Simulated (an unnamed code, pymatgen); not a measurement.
# Simulating diffraction from CaV2In2

Wanted: positions, intensities and indices of the lines of CaV2In2. A made-up structure: cell and coordinates come from a PBEsol relaxation of a made-up starting structure.

Library: pymatgen 2026.9.24; kinematic powder X-ray diffraction, neutral independent atoms without anomalous dispersion, Lorentz-polarisation factor of an unpolarised beam without monochromator. For the neutron runs: kinematic powder neutron diffraction, constant wavelength, bound coherent scattering lengths of natural elements, Lorentz factor 1/(sin² θ cos θ), nuclear scattering alone.

## Run 1: Cu Kα1 X-rays, λ = 1.54056 Å

run.py:

```python
from pymatgen.analysis.diffraction.xrd import XRDCalculator
from pymatgen.core import Lattice, Structure

s = Structure.from_spacegroup(
    "I4/mmm", Lattice.tetragonal(4.41037, 10.94425),
    ["In", "V", "Ca"],
    [[0.5, 0, 0.25],
     [0.5, 0.5, 0.07921],
     [0, 0, 0]], tol=1e-3)
print(s.composition.formula, "|", len(s), "sites | density %.3f g/cm^3" % s.density)
calc = XRDCalculator(wavelength="CuKa1")
pat = calc.get_pattern(s, two_theta_range=(10, 80))
print("2theta      d       I   hkl x multiplicity")
for tt, d, i, hkls in zip(pat.x, pat.d_hkls, pat.y, pat.hkls):
    if i >= 1:
        print("%7.3f %7.4f %7.2f  " % (tt, d, i) + " ".join("(" + " ".join(map(str, h["hkl"])) + ")x%d" % h["multiplicity"] for h in hkls))
```

```console
$ python run.py
```

```text
Ca2 V4 In4 | 10 sites | density 5.797 g/cm^3
2theta      d       I   hkl x multiplicity
 16.184  5.4721   22.59  (0 0 2)x2
 21.707  4.0907    5.94  (1 0 1)x8
 28.600  3.1186    5.26  (1 1 0)x4
 31.807  2.8111    1.22  (1 0 3)x8
 32.703  2.7361   12.94  (0 0 4)x2
 33.033  2.7095  100.00  (1 1 2)x8
 40.890  2.2052   35.23  (2 0 0)x4
 43.989  2.0567   21.96  (1 1 4)x8
 44.247  2.0454    7.71  (2 0 2)x8
 46.266  1.9607    4.92  (1 0 5)x8
 46.760  1.9411    1.37  (2 1 1)x16
 49.959  1.8240    5.77  (0 0 6)x2
 53.312  1.7169   12.45  (2 0 4)x8
 58.579  1.5745    5.41  (1 1 6)x8
 59.206  1.5593   11.10  (2 2 0)x4
 61.815  1.4996    2.88  (2 2 2)x8
 63.029  1.4736    2.23  (1 0 7)x8
 63.430  1.4653    3.47  (2 1 5)x16
 66.465  1.4055    9.40  (2 0 6)x8
 67.050  1.3947    1.11  (3 1 0)x8
 68.535  1.3680    1.15  (0 0 8)x2
 69.303  1.3547    5.53  (2 2 4)x8
 69.494  1.3515   20.89  (3 1 2)x16
 75.882  1.2528    5.10  (1 1 8)x8
 76.620  1.2426    8.16  (3 1 4)x16
 77.906  1.2252    2.27  (2 1 7)x16
```

Run time: 1.4 s on 4 threads of Intel(R) Xeon(R) Platinum 8488C (Sapphire Rapids), with other jobs on the host, peak memory 0.17 GiB.

26 lines are printed; the strongest is 112 at 33.03° (d = 2.709 Å).

## Run 2: neutrons of λ = 1.909 Å (absorption by In left out)

File run.py:

```python
from pymatgen.analysis.diffraction.neutron import NDCalculator
from pymatgen.core import Lattice, Structure

s = Structure.from_spacegroup(
    "I4/mmm", Lattice.tetragonal(4.41037, 10.94425),
    ["In", "V", "Ca"],
    [[0.5, 0, 0.25],
     [0.5, 0.5, 0.07921],
     [0, 0, 0]], tol=1e-3)
print(s.composition.formula, "|", len(s), "sites | density %.3f g/cm^3" % s.density)
calc = NDCalculator(wavelength=1.909)
pat = calc.get_pattern(s, two_theta_range=(5, 110))
rows = sorted(zip(pat.y, pat.x, pat.d_hkls, pat.hkls), key=lambda r: -r[0])[:25]
print("the strongest lines\n     I   2theta       d  hkl")
for i, tt, d, hkls in rows:
    print("%6.1f %8.3f %7.4f  " % (i, tt, d) + " ".join("(" + " ".join(map(str, h["hkl"])) + ")x%d" % h["multiplicity"] for h in hkls))
```

```console
$ python run.py
```

```text
Ca2 V4 In4 | 10 sites | density 5.797 g/cm^3
the strongest lines
     I   2theta       d  hkl
 100.0   41.254  2.7095  (1 1 2)x8
  65.8   89.864  1.3515  (3 1 2)x16
  50.7   67.549  1.7169  (2 0 4)x8
  47.6   74.634  1.5745  (1 1 6)x8
  41.1   26.987  4.0907  (1 0 1)x8
  37.0   89.589  1.3547  (2 2 4)x8
  32.5   51.296  2.2052  (2 0 0)x4
  28.5   40.835  2.7361  (0 0 4)x2
  20.7   58.909  1.9411  (2 1 1)x16
  18.5   75.488  1.5593  (2 2 0)x4
  15.7   39.699  2.8111  (1 0 3)x8
  13.5   66.753  1.7350  (2 1 3)x16
  11.4  103.474  1.2156  (3 2 1)x16
   9.6   88.488  1.3680  (0 0 8)x2
   9.3   20.091  5.4721  (0 0 2)x2
   7.8   81.298  1.4653  (2 1 5)x16
   7.4   35.645  3.1186  (1 1 0)x4
   6.7   81.854  1.4570  (3 0 1)x8
   6.3  102.346  1.2252  (2 1 7)x16
   6.1   58.264  1.9607  (1 0 5)x8
   5.8   55.636  2.0454  (2 0 2)x8
   4.9   88.854  1.3636  (3 0 3)x8
   4.0  109.021  1.1723  (1 0 9)x8
   3.9   86.375  1.3947  (3 1 0)x8
   3.9  100.380  1.2426  (3 1 4)x16
```

Run time: 1.4 s on 4 threads of Intel(R) Xeon(R) Platinum 8488C (Sapphire Rapids), with other jobs on the host, peak memory 0.17 GiB.

25 lines are printed; the strongest is 112 at 41.25° (d = 2.709 Å).

**Reading.** The cell of run 1 is tetragonal, I4/mmm. All indices obey h+k+l=2n, so the lattice is body-centred (I). The space group sets no further condition on zones or rows. Absences alone leave I4, I-4, I4/m, I422, I4mm, I-4m2, I-42m and I4/mmm; intensities must choose among them.

[Logs are printed without paths, hosts, clocks, repeated set-up lines and the standing remarks that a program may print on its own settings, such as how far it seeks lower states.]

[A formula made up here can match a known compound.]
